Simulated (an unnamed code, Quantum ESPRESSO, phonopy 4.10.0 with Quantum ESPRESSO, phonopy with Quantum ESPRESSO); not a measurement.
# LaNb (Pm-3m): converging finite-displacement phonons

Which setting is enough for the force constants of LaNb (Pm-3m)?

Program: Quantum ESPRESSO 7.5. Level of theory: DFT PBE, scalar-relativistic, plane waves, PseudoDojo norm-conserving pseudopotentials (first level). Results are calculated unless marked as measured.

Most raw output is cut from this account.

The structure was built from a prototype and need not be the compound's stable phase.

### 1. Starting point

Symmetry: Pm-3m, No. 221, cubic system. The conventional cell has a = 3.738 Å, b = 3.738 Å, c = 3.738 Å, α = 90.00°, β = 90.00°, γ = 90.00°. La has 8 Nb at 3.24 Å nearest. Nearest to Nb lie 8 La at 3.24 Å. Farther neighbours are not listed.

### 2. A probe with smearing

A cheap run with smearing and empty bands tells whether the crystal has a gap, which sets the smearing width and the k meshes later on.

This step: DFT PBE, scalar-relativistic, plane waves, PAW; PAW set soft_1 (unnamed code).

Input file input.yaml:

```yaml
crystal:
  lattice:
    - [3.73848318, 0.0, 0.0]
    - [0.0, 3.73848318, 0.0]
    - [0.0, 0.0, 3.73848318]
  atoms:
    - { symbol: La, position: [0.0, 0.0, 0.0] }
    - { symbol: Nb, position: [0.5, 0.5, 0.5] }
kpoints:
  mp_grid: { grid: [6, 6, 6] }
hamiltonian:
  xc: pbe
  pseudopotentials: { kind: paw, paw: { folder: soft_1 } }
scf:
  occupations: { method: gaussian, width: 0.1 }
output:
  forces: true
  stress: true
  eigenvalues: true
```

Run with:

```console
> dft run input.yaml --threads 4 --pin off --max-ram 9216MiB --backend cpu --events-out ev --progress --plain --runs-dir out
```

Run time: 2.4 s. Hardware: 4 threads of Arm Neoverse V1, shared host; peak memory 0.36 GiB; 3.1 s of CPU time.

Worked out from the results:

| Item | Value |
| --- | --- |
| pressure | -3.016 GPa |
| volume per atom | 26.12 Å³ |
| gap on the k-mesh | 0 eV |

No gap opens on this mesh, so smearing is kept; the start stands at -3.0 GPa.

### 3. Relaxing the cell, Quantum ESPRESSO PBE

A level has its own equilibrium cell, which is sought here. Plane waves with PseudoDojo NC potentials: the basis doesn't move with the atoms and converges with the cutoff.

This step: DFT PBE, scalar-relativistic, plane waves, PseudoDojo norm-conserving pseudopotentials (Quantum ESPRESSO 7.5).

Input file relax.py:

```python
import os
import numpy as np
from ase.io import read, write
from ase.calculators.espresso import Espresso, EspressoProfile
from ase.constraints import FixSymmetry
from ase.optimize import BFGS
from ase.filters import FrechetCellFilter

def calculator(label):
    return Espresso(profile=EspressoProfile(command='mpirun -n 4 pw.x -nk 4', pseudo_dir=os.path.abspath('pseudo')), directory=label,
                    pseudopotentials={'La': 'La.upf', 'Nb': 'Nb.upf'}, kpts=(12, 12, 12),
                    input_data=dict(ecutwfc=115.0, ecutrho=460.0, occupations='smearing', smearing='fd', degauss=0.00735, conv_thr=1e-10,
                                    mixing_beta=0.7, electron_maxstep=200, tprnfor=True, tstress=True, disk_io='none'))

atoms = read('POSCAR')
atoms.set_constraint(FixSymmetry(atoms, symprec=1e-3))
atoms.calc = calculator('relax')
opt = BFGS(FrechetCellFilter(atoms), trajectory='relax.traj')
if not opt.run(fmax=0.002, steps=80):
    raise RuntimeError('relaxation not converged')
print('cell', atoms.cell.cellpar().round(4), 'volume per atom', round(atoms.get_volume() / len(atoms), 4))
```

Input file POSCAR:

```
La Nb
 1.0000000000000000
     3.7384831799999998    0.0000000000000000    0.0000000000000000
     0.0000000000000000    3.7384831799999998    0.0000000000000000
     0.0000000000000000    0.0000000000000000    3.7384831799999998
 La  Nb 
   1   1
Direct
  0.0000000000000000  0.0000000000000000  0.0000000000000000
  0.5000000000000000  0.5000000000000000  0.5000000000000000
```

Run with:

```console
> python relax.py
```

The steps of the relaxation:

| step | energy less that of the first step (eV) | volume (Å³) |
| --- | --- | --- |
| 1 | 0.0000 | 52.25 |
| 2 | -0.0053 | 51.84 |
| 3 | -0.0151 | 50.12 |
| 4 | -0.0151 | 50.17 |

| conventional cell, symmetrised | before | after | change |
| --- | --- | --- | --- |
| a (Å) | 3.738 | 3.688 | -1.3 % |
| b (Å) | 3.738 | 3.688 | -1.3 % |
| c (Å) | 3.738 | 3.688 | -1.3 % |
| volume (Å³/atom) | 26.12 | 25.08 | -4.0 % |

The relaxed structure:

```xyz
2
Lattice="3.6882 0.0000 0.0000 0.0000 3.6882 0.0000 0.0000 0.0000 3.6882" Properties=species:S:1:pos:R:3 pbc="T T T"
La    0.0000    0.0000    0.0000
Nb    1.8441    1.8441    1.8441
```

Numbers from this step:

```yaml
volume_per_atom: 25.08 Å³
```

The cutoff is raised for this step, since the stress converges more slowly than the forces and a low one would shrink the cell.

### 4. Displaced cells, k mesh 16×16×16

At the zone centre all cells move alike, so single atoms of the unit cell are moved, by 0.02 Å along the few directions that symmetry leaves unlike.

Input file forces.py:

```python
import os
import numpy as np
from ase.io import read, write
from ase.calculators.espresso import Espresso, EspressoProfile
from glob import glob

def calculator(label):
    return Espresso(profile=EspressoProfile(command='mpirun -n 4 pw.x -nk 4', pseudo_dir=os.path.abspath('pseudo')), directory=label,
                    pseudopotentials={'La': 'La.upf', 'Nb': 'Nb.upf'}, kpts=(16, 16, 16),
                    input_data=dict(ecutwfc=100.0, ecutrho=400.0, occupations='smearing', smearing='fd', degauss=0.00735, conv_thr=1e-10,
                                    mixing_beta=0.7, electron_maxstep=200, tprnfor=True, tstress=False, disk_io='none'))

forces = []
for name in sorted(glob('POSCAR-*')):
    atoms = read(name, format='vasp')
    atoms.calc = calculator(name.replace('POSCAR', 'disp'))
    forces.append(atoms.get_forces())
    print(name, 'energy', round(atoms.get_potential_energy(), 6), 'eV  largest force', round(float(abs(forces[-1]).max()), 5), 'eV/A', flush=True)
np.save('forces.npy', np.array(forces))
```

Input file POSCAR:

```
La Nb
 1.0000000000000000
     3.6881899000000007    0.0000000000000000    0.0000000000000000
     0.0000000000000000    3.6881899000000007    0.0000000000000000
     0.0000000000000000    0.0000000000000000    3.6881899000000007
 La  Nb 
   1   1
Direct
  0.0000000000000000  0.0000000000000000  0.0000000000000000
  0.5000000000000000  0.5000000000000000  0.5000000000000000
```

Input file displace.py:

```python
import phonopy
from phonopy.interface.calculator import read_crystal_structure, write_supercells_with_displacements

cell, info = read_crystal_structure('POSCAR', interface_mode='vasp')
ph = phonopy.Phonopy(cell, supercell_matrix=[1, 1, 1], primitive_matrix='P')
ph.generate_displacements(distance=0.02)
write_supercells_with_displacements('vasp', ph.supercell, ph.supercells_with_displacements)
ph.save('phonopy_disp.yaml')
print(len(ph.supercells_with_displacements), 'displaced supercells of', len(ph.supercell), 'atoms')
```

Run with:

```console
> python displace.py
> python forces.py
```

The largest force component is 0.071 eV/Å.

### 5. From forces to phonons, k mesh 16×16×16

Forces over shifts give the constants, symmetry fills in the rest, and the drift of the forces is removed so that the acoustic modes vanish at Γ.

Input file phonons.py:

```python
import numpy as np
import phonopy

ph = phonopy.load('phonopy_disp.yaml', produce_fc=False, is_nac=False)
f = np.load('forces.npy')
ph.forces = f - f.mean(axis=1, keepdims=True)
ph.produce_force_constants()
ph.symmetrize_force_constants()
ph.run_qpoints([[0, 0, 0]])
print('THz', np.round(ph.qpoints.frequencies[0], 3))
ph.set_irreps([0, 0, 0], degeneracy_tolerance=0.05)
ph.show_irreps()
```

Run with:

```console
> python phonons.py
```

Worked out from the results:

* highest optical zone-centre mode (no LO-TO term): 131.4 cm⁻¹
* lowest optical zone-centre mode: 131.4 cm⁻¹

No LO-TO term; unit eigenvectors of the mass-weighted matrix. Modes at Γ, with each element's share of the kinetic energy:

| mode | frequency (cm⁻¹) | symmetry | La % | Nb % |
| --- | --- | --- | --- | --- |
| 1 | 0.0 | T1u | 60 | 40 |
| 2 | 0.0 | T1u | 60 | 40 |
| 3 | 0.0 | T1u | 60 | 40 |
| 4 | 131.4 | T1u | 40 | 60 |
| 5 | 131.4 | T1u | 40 | 60 |
| 6 | 131.4 | T1u | 40 | 60 |

Displacements in mode 6 (131.4 cm⁻¹), the largest set to 1:
```
La1  0.00  0.00 -0.67
Nb2  0.00  0.00  1.00
```

The lowest optical mode at Γ lies at 131 cm⁻¹.

### 6. Displaced cells, k mesh 4×4×4

Forces are sums over the zone, so the k mesh is scanned at a fixed cell.

forces.py, as its differences from that of step 4:

```diff
@@ -8,3 +8,3 @@
     return Espresso(profile=EspressoProfile(command='mpirun -n 4 pw.x -nk 4', pseudo_dir=os.path.abspath('pseudo')), directory=label,
-                    pseudopotentials={'La': 'La.upf', 'Nb': 'Nb.upf'}, kpts=(16, 16, 16),
+                    pseudopotentials={'La': 'La.upf', 'Nb': 'Nb.upf'}, kpts=(4, 4, 4),
                     input_data=dict(ecutwfc=100.0, ecutrho=400.0, occupations='smearing', smearing='fd', degauss=0.00735, conv_thr=1e-10,
```

POSCAR is that of step 4.

displace.py is that of step 4.

Run with:

```console
> python displace.py
> python forces.py
```

The largest force component is 0.100 eV/Å.

### 7. From forces to phonons, k mesh 4×4×4

phonons.py is that of step 5.

Run with:

```console
> python phonons.py
```

The highest optical mode goes from 131 cm⁻¹ in the first run to 156 cm⁻¹ in the same cell.

### 8. Side by side: Quantum ESPRESSO PBE PseudoDojo 100 (own cell), k 16x16x16 and Quantum ESPRESSO PBE PseudoDojo 100, k 4x4x4

Both runs label their modes, so like is set beside like.

Worked out from the results:

| Property | Result |
| --- | --- |
| root-mean-square difference | 24.71 cm⁻¹ |
| largest difference | 24.71 cm⁻¹ |

Optical modes, paired by symmetry label. Frequencies side by side, by row:

| q (reciprocal lattice) | mode | Quantum ESPRESSO PBE PseudoDojo 100 (own cell), k 16x16x16 (cm⁻¹) | Quantum ESPRESSO PBE PseudoDojo 100, k 4x4x4 (cm⁻¹) |
| --- | --- | --- | --- |
| 0 0 0 | 4 | 131.4 | 156.1 |
| 0 0 0 | 5 | 131.4 | 156.1 |
| 0 0 0 | 6 | 131.4 | 156.1 |

The largest difference on the solved modes is 24.7 cm⁻¹, 19 % of the first level's highest frequency, on a mode that goes from 131 to 156 cm⁻¹.

### 9. Displaced cells, k mesh 6×6×6

forces.py, as its differences from that of step 6:

```diff
@@ -8,3 +8,3 @@
     return Espresso(profile=EspressoProfile(command='mpirun -n 4 pw.x -nk 4', pseudo_dir=os.path.abspath('pseudo')), directory=label,
-                    pseudopotentials={'La': 'La.upf', 'Nb': 'Nb.upf'}, kpts=(4, 4, 4),
+                    pseudopotentials={'La': 'La.upf', 'Nb': 'Nb.upf'}, kpts=(6, 6, 6),
                     input_data=dict(ecutwfc=100.0, ecutrho=400.0, occupations='smearing', smearing='fd', degauss=0.00735, conv_thr=1e-10,
```

POSCAR is that of step 6.

displace.py is that of step 6.

Run with:

```console
> python displace.py
> python forces.py
```

The largest force component is 0.070 eV/Å.

### 10. Force constants by phonopy, k mesh 6×6×6

phonons.py is that of step 7.

Run with:

```console
> python phonons.py
```

The highest optical mode goes from 131.4 cm⁻¹ in the first run to 130.8 cm⁻¹ in the same cell.

### 11. Side by side: Quantum ESPRESSO PBE PseudoDojo 100 (own cell), k 16x16x16 and Quantum ESPRESSO PBE PseudoDojo 100, k 6x6x6

Modes are paired by rank here, not by symmetry.

Worked out from the results:

```
root-mean-square difference : 0.64 cm⁻¹
largest difference          : 0.64 cm⁻¹
```

Mode numbers are those of the first run; the acoustic modes at Γ are left out. Frequencies side by side, by row:

| q (reciprocal lattice) | mode | Quantum ESPRESSO PBE PseudoDojo 100 (own cell), k 16x16x16 (cm⁻¹) | Quantum ESPRESSO PBE PseudoDojo 100, k 6x6x6 (cm⁻¹) |
| --- | --- | --- | --- |
| 0 0 0 | 4 | 131.4 | 130.8 |
| 0 0 0 | 5 | 131.4 | 130.8 |
| 0 0 0 | 6 | 131.4 | 130.8 |

The largest difference on the solved modes is 0.64 cm⁻¹, 0.49 % of the first level's highest frequency.

### 12. Displaced cells, k mesh 9×9×9

forces.py, as its differences from that of step 9:

```diff
@@ -8,3 +8,3 @@
     return Espresso(profile=EspressoProfile(command='mpirun -n 4 pw.x -nk 4', pseudo_dir=os.path.abspath('pseudo')), directory=label,
-                    pseudopotentials={'La': 'La.upf', 'Nb': 'Nb.upf'}, kpts=(6, 6, 6),
+                    pseudopotentials={'La': 'La.upf', 'Nb': 'Nb.upf'}, kpts=(9, 9, 9),
                     input_data=dict(ecutwfc=100.0, ecutrho=400.0, occupations='smearing', smearing='fd', degauss=0.00735, conv_thr=1e-10,
```

POSCAR is that of step 9.

displace.py is that of step 9.

Run with:

```console
> python displace.py
> python forces.py
```

The largest force component is 0.070 eV/Å.

### 13. From forces to phonons, k mesh 9×9×9

phonons.py is that of step 10.

Run with:

```console
> python phonons.py
```

The highest optical mode goes from 131.4 cm⁻¹ in the first run to 130.9 cm⁻¹ in the same cell.

### 14. The two compared: Quantum ESPRESSO PBE PseudoDojo 100 (own cell), k 16x16x16 and Quantum ESPRESSO PBE PseudoDojo 100, k 9x9x9

Worked out from the results:

```yaml
root_mean_square_difference: 0.55 cm⁻¹
largest_difference: 0.55 cm⁻¹
```

Mode numbers are those of the first run; the acoustic modes at Γ are left out. Frequencies side by side, by row:

| q (reciprocal lattice) | mode | Quantum ESPRESSO PBE PseudoDojo 100 (own cell), k 16x16x16 (cm⁻¹) | Quantum ESPRESSO PBE PseudoDojo 100, k 9x9x9 (cm⁻¹) |
| --- | --- | --- | --- |
| 0 0 0 | 4 | 131.4 | 130.9 |
| 0 0 0 | 5 | 131.4 | 130.9 |
| 0 0 0 | 6 | 131.4 | 130.9 |

The largest difference on the solved modes is 0.55 cm⁻¹, 0.42 % of the first level's highest frequency.

### 15. Forces on displaced atoms, k mesh 12×12×12

forces.py, as its differences from that of step 12:

```diff
@@ -8,3 +8,3 @@
     return Espresso(profile=EspressoProfile(command='mpirun -n 4 pw.x -nk 4', pseudo_dir=os.path.abspath('pseudo')), directory=label,
-                    pseudopotentials={'La': 'La.upf', 'Nb': 'Nb.upf'}, kpts=(9, 9, 9),
+                    pseudopotentials={'La': 'La.upf', 'Nb': 'Nb.upf'}, kpts=(12, 12, 12),
                     input_data=dict(ecutwfc=100.0, ecutrho=400.0, occupations='smearing', smearing='fd', degauss=0.00735, conv_thr=1e-10,
```

POSCAR is that of step 12.

displace.py is that of step 12.

Run with:

```console
> python displace.py
> python forces.py
```

The largest force component is 0.071 eV/Å.

### 16. Force constants by phonopy, k mesh 12×12×12

phonons.py is that of step 13.

Run with:

```console
> python phonons.py
```

The highest optical mode goes from 131.4 cm⁻¹ in the first run to 131.3 cm⁻¹ in the same cell.

### 17. The two compared: Quantum ESPRESSO PBE PseudoDojo 100 (own cell), k 16x16x16 and Quantum ESPRESSO PBE PseudoDojo 100, k 12x12x12

Worked out from the results:

```
root-mean-square difference : 0.11 cm⁻¹
largest difference          : 0.11 cm⁻¹
```

Mode numbers are those of the first run; the acoustic modes at Γ are left out. Frequencies side by side, by row:

| q (reciprocal lattice) | mode | Quantum ESPRESSO PBE PseudoDojo 100 (own cell), k 16x16x16 (cm⁻¹) | Quantum ESPRESSO PBE PseudoDojo 100, k 12x12x12 (cm⁻¹) |
| --- | --- | --- | --- |
| 0 0 0 | 4 | 131.4 | 131.3 |
| 0 0 0 | 5 | 131.4 | 131.3 |
| 0 0 0 | 6 | 131.4 | 131.3 |

The largest difference on the solved modes is 0.11 cm⁻¹, 0.084 % of the first level's highest frequency.

### 18. The ladder

Results are set side by side.

Optical modes at the zone centre, no LO-TO term. Levels:

| level | volume (Å³/atom) | highest (cm⁻¹) | median (cm⁻¹) | lowest optical (cm⁻¹) | imaginary modes |
| --- | --- | --- | --- | --- | --- |
| Quantum ESPRESSO PBE PseudoDojo 100 (own cell), k 16x16x16 | 25.09 | 131.4 | 131.4 | 131.4 | 0 |
| Quantum ESPRESSO PBE PseudoDojo 100, k 4x4x4 | 25.09 | 156.1 | 156.1 | 156.1 | 0 |
| Quantum ESPRESSO PBE PseudoDojo 100, k 6x6x6 | 25.09 | 130.8 | 130.8 | 130.8 | 0 |
| Quantum ESPRESSO PBE PseudoDojo 100, k 9x9x9 | 25.09 | 130.9 | 130.9 | 130.9 | 0 |
| Quantum ESPRESSO PBE PseudoDojo 100, k 12x12x12 | 25.09 | 131.3 | 131.3 | 131.3 | 0 |

The highest mode spans 130.8 to 156.1 cm⁻¹ over the rows.

### 19. Summary of results

```json
{
 "space group after relaxation": "Pm-3m",
 "highest and lowest optical mode, Quantum ESPRESSO PBE PseudoDojo 100 (own cell), k 16x16x16": "131 and 131 cm⁻¹",
 "highest and lowest optical mode, Quantum ESPRESSO PBE PseudoDojo 100, k 4x4x4": "156 and 156 cm⁻¹",
 "highest and lowest optical mode, Quantum ESPRESSO PBE PseudoDojo 100, k 6x6x6": "131 and 131 cm⁻¹",
 "highest and lowest optical mode, Quantum ESPRESSO PBE PseudoDojo 100, k 9x9x9": "131 and 131 cm⁻¹",
 "highest and lowest optical mode, Quantum ESPRESSO PBE PseudoDojo 100, k 12x12x12": "131 and 131 cm⁻¹",
 "highest optical zone-centre mode (no LO-TO term) (first level)": "131.4 cm⁻¹"
}
```

In words: Of the settings tried, k 6x6x6, k 9x9x9 and k 12x12x12 hold all modes within 1 cm⁻¹ of the first run, whose highest mode lies at 131 cm⁻¹. With Quantum ESPRESSO PBE the optical modes of LaNb at the zone centre lie at 131 cm⁻¹, so it is stable at Γ. No row of the table has an imaginary mode at the zone centre; other wavevectors were not solved. Against the first run, k 12x12x12 comes nearest (0.1 cm⁻¹ at most) and k 4x4x4 is farthest (24.7 cm⁻¹). The first run is the reference of this series, not a converged limit; all members share its relaxed cell. These are harmonic frequencies at zero temperature: anharmonic shifts and linewidths and thermal expansion are left out. Spin-orbit coupling is left out, which can matter for the heavy elements here. In a metal the frequencies hang on the k mesh and the smearing, most of all near Kohn anomalies. The structure is a hypothetical one, built on a prototype.

[Host names and launcher messages were left out of these logs when they were recorded.]

[Logs are printed without paths, hosts, clocks, repeated set-up lines and the standing remarks that a program may print on its own settings, such as how far it seeks lower states.]

[Hosts, paths, dates, database ids (printed as entryN), source tags and the programs' standing remarks are cut or masked in the printed files.]
